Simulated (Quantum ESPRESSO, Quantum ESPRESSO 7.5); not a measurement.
**CsCl (caesium chloride type): gap and tunnelling decay against the lattice constant**

Aim: the equilibrium lattice constant of CsCl (caesium chloride type), and how gap and tunnelling decay along [001] change around it.

Main program and level: Quantum ESPRESSO 7.5; plane-wave DFT, PBE, GBRV ultrasoft pseudopotentials.

Most raw output is cut from this account.

The structure was built from a prototype and need not be the compound's stable phase.

**1. The structure**

It takes space group Pm-3m (No. 221, cubic). The conventional cell has a = 3.892 Å, b = 3.892 Å, c = 3.892 Å, α = 90.00°, β = 90.00°, γ = 90.00°. Nearest to Cs lie 8 Cl at 3.37 Å. Cl has 8 Cs at 3.37 Å nearest. Farther neighbours and most contacts between anions are not listed.

Structure file:

```cif
data_structure
_symmetry_space_group_name_H-M 'Pm-3m'
_symmetry_Int_Tables_number 221
_cell_length_a 3.8920
_cell_length_b 3.8920
_cell_length_c 3.8920
_cell_angle_alpha 90.000
_cell_angle_beta 90.000
_cell_angle_gamma 90.000
_cell_volume 58.95
loop_
_atom_site_label
_atom_site_type_symbol
_atom_site_symmetry_multiplicity
_atom_site_Wyckoff_symbol
_atom_site_fract_x
_atom_site_fract_y
_atom_site_fract_z
_atom_site_occupancy
Cs1 Cs 1 a 0.00000 0.00000 0.00000 1
Cl1 Cl 1 b 0.50000 0.50000 0.50000 1
```

**2. Ground state, a = 3.892 Å**

pwcond needs a cell whose third axis lies along the current and stands perpendicular to the other two.

The input, a0.scf.in:

```
&control
  prefix = 'a0.scf'
  outdir = './out'
  pseudo_dir = './pseudo'
  calculation = 'scf'
  tprnfor = .true.
/
&system
  ibrav = 0
  nat = 2
  ntyp = 2
  ecutwfc = 40
  ecutrho = 200
  occupations = 'fixed'
  nbnd = 12
/
&electrons
  conv_thr = 1e-09
  mixing_beta = 0.6
  electron_maxstep = 120
/
ATOMIC_SPECIES
  Cs  132.9055  cs_pbe_v1.uspp.F.UPF
  Cl  35.4500  cl_pbe_v1.4.uspp.F.UPF
CELL_PARAMETERS angstrom
  3.89200000000000 0.00000000000000 0.00000000000000
  0.00000000000000 3.89200000000000 0.00000000000000
  0.00000000000000 0.00000000000000 3.89200000000000
ATOMIC_POSITIONS crystal
  Cs  0.000000000000 0.000000000000 0.000000000000
  Cl  0.500000000000 0.500000000000 0.500000000000
K_POINTS automatic
  6 6 6 0 0 0
```

Launch:

```console
$ OMP_NUM_THREADS=1 mpirun -n 2 pw.x -nk 2 -in a0.scf.in > a0.scf.out
```

The job ended after 4.2 s (2 MPI ranks of Intel Xeon Platinum 8488C (Sapphire Rapids), shared host; peak memory 0.19 GiB).

This step gave:

| Quantity | Value |
| --- | --- |
| free energy | -1314.6500 eV |
| valence top, on the run's zero | 4.724 eV |
| conduction bottom, on the run's zero | 9.878 eV |
| gap by band count | 5.154 eV |

**3. Complex band structure, a = 3.892 Å**

ikind = 0 solves one period of the crystal for all kz, real and complex, at each energy and k across. ewind and epsproj trim the two-dimensional plane-wave basis; nz1 sets the subslabs.

The input, a0.cbs.in:

```
&inputcond
  outdir = './out'
  prefixl = 'a0.scf'
  band_file = 'a0.cbs'
  ikind = 0
  ewind = 4.0
  epsproj = 1e-05
  nz1 = 7
  energy0 = 7.02
  denergy = -0.27
/
3
  0.00000000 0.00000000 1.00000000
  0.50000000 0.00000000 1.00000000
  0.50000000 0.50000000 1.00000000
31
```

Launch:

```console
$ OMP_NUM_THREADS=1 mpirun -n 2 pwcond.x -in a0.cbs.in > a0.cbs.out
```

The job ended after 43 s (2 MPI ranks; peak memory 0.16 GiB; 86 s of CPU time).

Read from the output:

```
peak of the smallest κ at the zone centre : 0.379 Å⁻¹
energy of the peak at the zone centre     : 2.7 eV
peak of the smallest κ at (1/2, 0)        : 0.59 Å⁻¹
peak of the smallest κ at (1/2, 1/2)      : 0.389 Å⁻¹
```

K across = (0, 0) in the cell's reciprocal vectors; values within 0.0025 1/Å of each other count once, columns are sorted by size at each energy, a dash where no further value was kept. Im kz of the slowest decaying states against energy, zero at the highest filled level of the SCF mesh:

| energy (eV) | decay 1 (Å⁻¹) | decay 2 (Å⁻¹) | decay 3 (Å⁻¹) |
| --- | --- | --- | --- |
| -1.08 | 0.482 | 0.552 | 1.36 |
| -0.81 | 0.391 | 0.548 | 1.33 |
| -0.54 | 0.212 | 0.544 | 1.30 |
| -0.27 | 0.539 | 1.27 | 1.37 |
| 0.00 | 0.024 | 0.028 | 0.533 |
| 0.27 | 0.18 | 0.387 | 0.525 |
| 0.54 | 0.242 | 0.517 | 0.523 |
| 0.81 | 0.283 | 0.508 | 0.621 |
| 1.08 | 0.313 | 0.498 | 0.705 |
| 1.35 | 0.335 | 0.487 | 0.788 |
| 1.62 | 0.352 | 0.474 | 0.907 |
| 1.89 | 0.364 | 0.461 | 0.961 |
| 2.16 | 0.372 | 0.446 | 0.952 |
| 2.43 | 0.377 | 0.43 | 0.91 |
| 2.70 | 0.379 | 0.413 | 0.865 |
| 2.97 | 0.378 | 0.395 | 0.818 |
| 3.24 | 0.368 | 0.379 | 0.768 |
| 3.51 | 0.347 | 0.371 | 0.714 |
| 3.78 | 0.321 | 0.363 | 0.654 |
| 4.05 | 0.29 | 0.351 | 0.589 |
| 4.32 | 0.255 | 0.337 | 0.514 |
| 4.59 | 0.212 | 0.32 | 0.425 |
| 4.86 | 0.155 | 0.298 | 0.309 |
| 5.13 | 0.045 | 0.089 | 0.272 |
| 5.40 | 0.24 | 0.851 | 1.31 |
| 5.67 | 0.197 | 0.835 | 1.27 |
| 5.94 | 0.137 | 0.817 | 1.24 |
| 6.21 | 0.799 | 1.20 | 1.26 |
| 6.48 | 0.063 | 0.779 | 1.17 |
| 6.75 | 0.159 | 0.757 | 1.13 |
| 7.02 | 0.195 | 0.735 | 1.09 |

K across = (1/2, 0) in the cell's reciprocal vectors; values within 0.0025 1/Å of each other count once, columns are sorted by size at each energy, a dash where no further value was kept. The Im kz of the slowest decaying states by energy, zero at the highest filled level of the SCF mesh:

```csv
energy (eV),decay 1 (Å⁻¹),decay 2 (Å⁻¹),decay 3 (Å⁻¹)
-1.08,0.574,0.703,0.923
-0.81,0.49,0.565,0.885
-0.54,0.277,0.31,0.848
-0.27,0.223,0.391,0.408
0.00,0.341,0.407,0.485
0.27,0.416,0.529,0.545
0.54,0.47,0.556,0.589
0.81,0.51,0.574,0.606
1.08,0.539,0.587,0.615
1.35,0.561,0.595,0.619
1.62,0.575,0.601,0.619
1.89,0.585,0.604,0.615
2.16,0.59,0.601,0.605
2.43,0.582,0.59,0.599
2.70,0.564,0.587,0.602
2.97,0.545,0.573,0.581
3.24,0.526,0.556,0.571
3.51,0.507,0.537,0.558
3.78,0.486,0.515,0.541
4.05,0.465,0.491,0.522
4.32,0.442,0.463,0.498
4.59,0.418,0.432,0.469
4.86,0.391,0.397,0.436
5.13,0.357,0.362,0.395
5.40,0.308,0.329,0.344
5.67,0.248,0.276,0.29
5.94,0.164,0.168,0.242
6.21,0.172,0.471,0.524
6.48,0.452,0.488,0.502
6.75,0.048,0.432,0.448
7.02,0.152,0.403,0.41
```

K across = (1/2, 1/2) in the cell's reciprocal vectors; values within 0.0025 1/Å of each other count once, columns are sorted by size at each energy, a dash where no further value was kept. Im kz of the slowest decaying states against energy, zero at the highest filled level of the SCF mesh:

| energy (eV) | decay 1 (Å⁻¹) | decay 2 (Å⁻¹) | decay 3 (Å⁻¹) |
| --- | --- | --- | --- |
| -1.08 | 0.518 | 1.65 | 2.18 |
| -0.81 | 0.519 | 1.62 | 2.16 |
| -0.27 | 0.193 | 0.517 | 1.58 |
| 0.00 | 0.168 | 0.295 | 0.515 |
| 0.54 | 0.286 | 0.409 | 0.506 |
| 0.81 | 0.318 | 0.448 | 0.501 |
| 1.35 | 0.36 | 0.488 | 0.506 |
| 1.62 | 0.372 | 0.479 | 0.529 |
| 1.89 | 0.381 | 0.47 | 0.548 |
| 2.43 | 0.389 | 0.449 | 0.578 |
| 2.70 | 0.389 | 0.436 | 0.589 |
| 3.24 | 0.381 | 0.408 | 0.607 |
| 3.51 | 0.374 | 0.392 | 0.613 |
| 4.05 | 0.351 | 0.355 | 0.622 |
| 4.32 | 0.333 | 0.336 | 0.624 |
| 4.59 | 0.309 | 0.317 | 0.625 |
| 5.13 | 0.251 | 0.268 | 0.622 |
| 5.40 | 0.214 | 0.234 | 0.618 |
| 5.94 | 0.099 | 0.127 | 0.602 |
| 6.21 | 0.59 | 0.872 | 1.57 |
| 6.75 | 0.548 | 0.796 | 1.52 |
| 7.02 | 0.513 | 0.761 | 1.49 |

**4. Ground state, a = 4.016 Å**

a1.scf.in is the input of step 2 with these lines changed:

```diff
@@ -1,3 +1,3 @@
 &control
-  prefix = 'a0.scf'
+  prefix = 'a1.scf'
   outdir = './out'
@@ -25,5 +25,5 @@
 CELL_PARAMETERS angstrom
-  3.89200000000000 0.00000000000000 0.00000000000000
-  0.00000000000000 3.89200000000000 0.00000000000000
-  0.00000000000000 0.00000000000000 3.89200000000000
+  4.01600000000000 0.00000000000000 0.00000000000000
+  0.00000000000000 4.01600000000000 0.00000000000000
+  0.00000000000000 0.00000000000000 4.01600000000000
 ATOMIC_POSITIONS crystal
```

Launch:

```console
$ OMP_NUM_THREADS=1 mpirun -n 2 pw.x -nk 2 -in a1.scf.in > a1.scf.out
```

Run time: 4.1 s. Hardware: 2 MPI ranks; peak memory 0.19 GiB; 7.8 s of CPU time.

Read from the output:

* free energy: -1314.8028 eV
* valence top, on the run's zero: 3.756 eV
* conduction bottom, on the run's zero: 9.077 eV
* gap by band count: 5.321 eV

**5. Complex band structure, a = 4.016 Å**

a1.cbs.in is the input of step 3 with these lines changed:

```diff
@@ -2,4 +2,4 @@
   outdir = './out'
-  prefixl = 'a0.scf'
-  band_file = 'a0.cbs'
+  prefixl = 'a1.scf'
+  band_file = 'a1.cbs'
   ikind = 0
```

Launch:

```console
$ OMP_NUM_THREADS=1 mpirun -n 2 pwcond.x -in a1.cbs.in > a1.cbs.out
```

It took 49 s on 2 MPI ranks; peak memory 0.17 GiB; 99 s of CPU time.

This step gave:

| Property | Result |
| --- | --- |
| peak of the smallest κ at the zone centre | 0.378 Å⁻¹ |
| energy of the peak at the zone centre | 2.43 eV |
| peak of the smallest κ at (1/2, 0) | 0.604 Å⁻¹ |
| peak of the smallest κ at (1/2, 1/2) | 0.403 Å⁻¹ |

K across = (0, 0) in the cell's reciprocal vectors; values within 0.0025 1/Å of each other count once, columns are sorted by size at each energy, a dash where no further value was kept. The Im kz of the slowest decaying states by energy, zero at the highest filled level of the SCF mesh:

```
energy (eV)  decay 1 (Å⁻¹)  decay 2 (Å⁻¹)  decay 3 (Å⁻¹)
      -1.08          0.571          0.576           1.37
      -0.81          0.495          0.573           1.35
      -0.54          0.366          0.568           1.32
      -0.27          0.563           1.29           1.34
       0.00          0.023          0.026          0.556
       0.27          0.188          0.435          0.549
       0.54          0.251          0.541          0.582
       0.81          0.293          0.531           0.69
       1.08          0.322          0.521           0.79
       1.35          0.343           0.51           0.96
       1.62          0.358          0.497          0.966
       1.89          0.368          0.484          0.968
       2.16          0.375          0.469          0.968
       2.43          0.378          0.454           0.94
       2.70          0.377          0.436          0.896
       3.24          0.367          0.397          0.803
       3.51          0.357          0.374          0.751
       3.78          0.342           0.35          0.696
       4.05          0.319          0.329          0.634
       4.32          0.286          0.307          0.566
       4.59          0.248          0.281          0.486
       4.86          0.199          0.249          0.389
       5.13           0.13          0.207          0.253
       5.40          0.147          0.848           1.27
       5.67          0.831           1.24           1.26
       5.94          0.812           1.20           1.23
       6.21          0.792           1.17           1.20
       6.48          0.051          0.771           1.13
       6.75          0.166          0.748           1.09
       7.02          0.207          0.724           1.05
```

**6. Ground state, a = 4.14 Å**

a2.scf.in is the input of step 4 with these lines changed:

```diff
@@ -1,3 +1,3 @@
 &control
-  prefix = 'a1.scf'
+  prefix = 'a2.scf'
   outdir = './out'
@@ -25,5 +25,5 @@
 CELL_PARAMETERS angstrom
-  4.01600000000000 0.00000000000000 0.00000000000000
-  0.00000000000000 4.01600000000000 0.00000000000000
-  0.00000000000000 0.00000000000000 4.01600000000000
+  4.14000000000000 0.00000000000000 0.00000000000000
+  0.00000000000000 4.14000000000000 0.00000000000000
+  0.00000000000000 0.00000000000000 4.14000000000000
 ATOMIC_POSITIONS crystal
```

Launch:

```console
$ OMP_NUM_THREADS=1 mpirun -n 2 pw.x -nk 2 -in a2.scf.in > a2.scf.out
```

The job ended after 4.4 s (2 MPI ranks; peak memory 0.2 GiB; 8.4 s of CPU time).

Read from the output:

```
free energy                          : -1314.8665 eV
valence top, on the run's zero       : 2.933 eV
conduction bottom, on the run's zero : 8.150 eV
gap by band count                    : 5.217 eV
```

The run needed 7 iterations to bring the estimated error under 1e-09 Ry.

**7. Complex band structure, a = 4.14 Å**

a2.cbs.in is the input of step 5 with these lines changed:

```diff
@@ -2,4 +2,4 @@
   outdir = './out'
-  prefixl = 'a1.scf'
-  band_file = 'a1.cbs'
+  prefixl = 'a2.scf'
+  band_file = 'a2.cbs'
   ikind = 0
```

Launch:

```console
$ OMP_NUM_THREADS=1 mpirun -n 2 pwcond.x -in a2.cbs.in > a2.cbs.out
```

Wall time 55 s (2 MPI ranks); peak memory 0.17 GiB.

Numbers from this step:

* peak of the smallest κ at the zone centre: 0.376 Å⁻¹
* energy of the peak at the zone centre: 2.16 eV
* peak of the smallest κ at (1/2, 0): 0.602 Å⁻¹
* peak of the smallest κ at (1/2, 1/2): 0.416 Å⁻¹

K across = (0, 0) in the cell's reciprocal vectors; values within 0.0025 1/Å of each other count once, columns are sorted by size at each energy, a dash where no further value was kept. Im kz of the slowest decaying states against energy, zero at the highest filled level of the SCF mesh:

```
energy (eV)  decay 1 (Å⁻¹)  decay 2 (Å⁻¹)  decay 3 (Å⁻¹)
      -1.08          0.599          0.647           1.39
      -0.81          0.579          0.595           1.36
      -0.27          0.214          0.584            1.3
       0.00          0.025          0.033          0.577
       0.54          0.261          0.561          0.647
       0.81          0.303          0.551          0.772
       1.35          0.351          0.529          0.967
       1.62          0.364          0.516          0.972
       1.89          0.372          0.503          0.974
       2.43          0.376          0.473          0.958
       2.70          0.372          0.456          0.916
       3.24          0.354          0.417          0.825
       3.51          0.339          0.396          0.775
       4.05          0.295          0.344          0.662
       4.32          0.265          0.313          0.597
       4.59          0.226          0.276          0.522
       5.13          0.088          0.167          0.314
       5.40          0.045          0.086          0.842
       5.94          0.803           1.17           1.18
       6.21          0.782           1.13           1.15
       6.75          0.183          0.735           1.05
       7.02          0.223          0.709           1.01
```

K across = (1/2, 0) in the cell's reciprocal vectors; values within 0.0025 1/Å of each other count once, columns are sorted by size at each energy, a dash where no further value was kept. Im kz of the slowest decaying states against energy, zero at the highest filled level of the SCF mesh:

```csv
energy (eV),decay 1 (Å⁻¹),decay 2 (Å⁻¹),decay 3 (Å⁻¹)
-1.08,0.654,0.824,0.95
-0.81,0.589,0.722,0.911
-0.27,0.231,0.26,0.62
0.00,0.257,0.354,0.365
0.54,0.502,0.507,0.622
0.81,0.54,0.543,0.681
1.35,0.579,0.593,0.679
1.62,0.59,0.606,0.659
1.89,0.597,0.615,0.639
2.43,0.601,0.604,0.617
2.70,0.582,0.604,0.613
3.24,0.542,0.593,0.599
3.51,0.521,0.571,0.578
4.05,0.477,0.516,0.537
4.32,0.453,0.484,0.51
4.59,0.428,0.448,0.478
5.13,0.36,0.37,0.392
5.40,0.304,0.332,0.336
5.94,0.049,0.115,0.247
6.21,0.176,0.478,0.523
6.75,0.13,0.437,0.468
7.02,0.166,0.389,0.413
```

K across = (1/2, 1/2) in the cell's reciprocal vectors; values within 0.0025 1/Å of each other count once, columns are sorted by size at each energy, a dash where no further value was kept. Table of Im kz of the slowest decaying states by energy, zero at the highest filled level of the SCF mesh:

```csv
energy (eV),decay 1 (Å⁻¹),decay 2 (Å⁻¹),decay 3 (Å⁻¹)
-1.08,0.076,0.091,0.58
-0.81,0.578,1.55,2.04
-0.27,0.227,0.571,1.50
0.00,0.102,0.357,0.566
0.54,0.292,0.492,0.554
0.81,0.333,0.537,0.546
1.35,0.382,0.528,0.604
1.62,0.397,0.518,0.631
1.89,0.407,0.506,0.654
2.43,0.416,0.48,0.693
2.70,0.416,0.466,0.711
3.24,0.407,0.433,0.746
3.51,0.398,0.414,0.766
4.05,0.371,0.84,0.915
4.32,0.347,0.355,0.861
4.59,0.319,0.333,0.842
5.13,0.251,0.276,0.801
5.40,0.207,0.236,0.778
5.94,0.027,0.092,0.725
6.21,0.696,1.44,1.52
6.75,0.625,1.38,1.46
7.02,0.583,1.35,1.42
```

**8. SCF with pw.x, a = 4.264 Å**

a3.scf.in is the input of step 6 with these lines changed:

```diff
@@ -1,3 +1,3 @@
 &control
-  prefix = 'a2.scf'
+  prefix = 'a3.scf'
   outdir = './out'
@@ -25,5 +25,5 @@
 CELL_PARAMETERS angstrom
-  4.14000000000000 0.00000000000000 0.00000000000000
-  0.00000000000000 4.14000000000000 0.00000000000000
-  0.00000000000000 0.00000000000000 4.14000000000000
+  4.26400000000000 0.00000000000000 0.00000000000000
+  0.00000000000000 4.26400000000000 0.00000000000000
+  0.00000000000000 0.00000000000000 4.26400000000000
 ATOMIC_POSITIONS crystal
```

Launch:

```console
$ OMP_NUM_THREADS=1 mpirun -n 2 pw.x -nk 2 -in a3.scf.in > a3.scf.out
```

Elapsed: 5.8 s, on 2 MPI ranks; peak memory 0.18 GiB.

Read from the output:

| Item | Value |
| --- | --- |
| free energy | -1314.8672 eV |
| valence top, on the run's zero | 2.230 eV |
| conduction bottom, on the run's zero | 7.069 eV |
| gap by band count | 4.838 eV |

**9. Complex bands with pwcond.x, a = 4.264 Å**

a3.cbs.in is the input of step 7 with these lines changed:

```diff
@@ -2,4 +2,4 @@
   outdir = './out'
-  prefixl = 'a2.scf'
-  band_file = 'a2.cbs'
+  prefixl = 'a3.scf'
+  band_file = 'a3.cbs'
   ikind = 0
```

Launch:

```console
$ OMP_NUM_THREADS=1 mpirun -n 2 pwcond.x -in a3.cbs.in > a3.cbs.out
```

Run time: 62 s. Hardware: 2 MPI ranks; peak memory 0.15 GiB.

This step gave:

| Quantity | Value |
| --- | --- |
| peak of the smallest κ at (1/2, 1/2) | 0.429 Å⁻¹ |

[end of part 1 of 2]

[Logs are printed without paths, hosts, clocks, repeated set-up lines and the standing remarks that a program may print on its own settings, such as how far it seeks lower states.]

[Hosts, paths, dates, database ids (printed as entryN), source tags and the programs' standing remarks are cut or masked in the printed files.]

[Maps of the electrostatic potential energy from the unnamed code leave out the sawtooth potential of an applied field or a dipole correction, so their vacuum need not be flat; planar profiles and work functions include it.]
